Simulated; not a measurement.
# Calculated records

**Simulated STM of Pb(111)-(2x2)-Cl, bridge site**

The cell holds 17 atoms: 16 Pb and 1 Cl. Its edges and angles: a = 7.000 Å, b = 7.000 Å, c = 27.399 Å, α = 90.0°, β = 90.0°, γ = 60.0°. Vacuum lies along c.

* method: plane-wave DFT, PBE, built-in PAW; Tersoff-Hamann images (and 3 further levels or steps)
* program: unnamed code
* settings of one run: cutoff 420 eV, 12×12×1 k-mesh, Fermi-Dirac occupations, smearing width 0.05 eV, surface Pb(111)-(2x2)-Cl, bridge site, biases (-0.3, -1, -2, 0.3, 1, 2) V, heights (3, 5) Å, PAW set soft 2
* cost: 6 runs, 13 min in all on 4 threads of AMD EPYC 9R14 (Zen 4), shared host (the runs of this entry)
* notes: This run has no spin polarisation although its electron count is odd. The program’s warnings: xc potential rough in thin density. The in-plane cell was held at the value typed in, not relaxed. Spin-orbit coupling is left out, which matters for the bands of elements this heavy.
* work function: 5.21 eV
* filled states, sample bias -0.3 V, setpoint the mean density at 3 Å: corrugation 1.9 Å, highest over Cl
* filled states, sample bias -0.3 V, setpoint the mean density at 5 Å: corrugation 1.4 Å, highest over Cl
* filled states, sample bias -1 V, setpoint the mean density at 3 Å: corrugation 1.6 Å, highest over Cl
* filled states, sample bias -1 V, setpoint the mean density at 5 Å: corrugation 1.2 Å, highest over Cl
* filled states, sample bias -2 V, setpoint the mean density at 3 Å: corrugation 1.6 Å, highest over Cl
* filled states, sample bias -2 V, setpoint the mean density at 5 Å: corrugation 1.1 Å, highest over Cl
* empty states, sample bias +0.3 V, setpoint the mean density at 3 Å: corrugation 1.9 Å, highest over Cl
* empty states, sample bias +0.3 V, setpoint the mean density at 5 Å: corrugation 1.4 Å, highest over Cl
* empty states, sample bias +1 V, setpoint the mean density at 3 Å: corrugation 1.4 Å, highest over Cl
* empty states, sample bias +1 V, setpoint the mean density at 5 Å: corrugation 1.0 Å, highest over Cl
* empty states, sample bias +2 V, setpoint the mean density at 3 Å: corrugation 1.1 Å, highest over Cl
* empty states, sample bias +2 V, setpoint the mean density at 5 Å: corrugation 0.72 Å, highest over Cl

The bright spots lie over Cl in the filled states and over Cl in the empty states, with corrugations from 0.72 to 1.9 Å. Between 3 and 5 Å the density falls as exp(−2κz) with κ from 1.07 to 1.37 Å⁻¹, so the current drops by a factor of 8.6 to 15 per ångström.

[Hosts, paths, dates, database ids (printed as entryN), source tags and the programs' standing remarks are cut or masked in the printed files.]
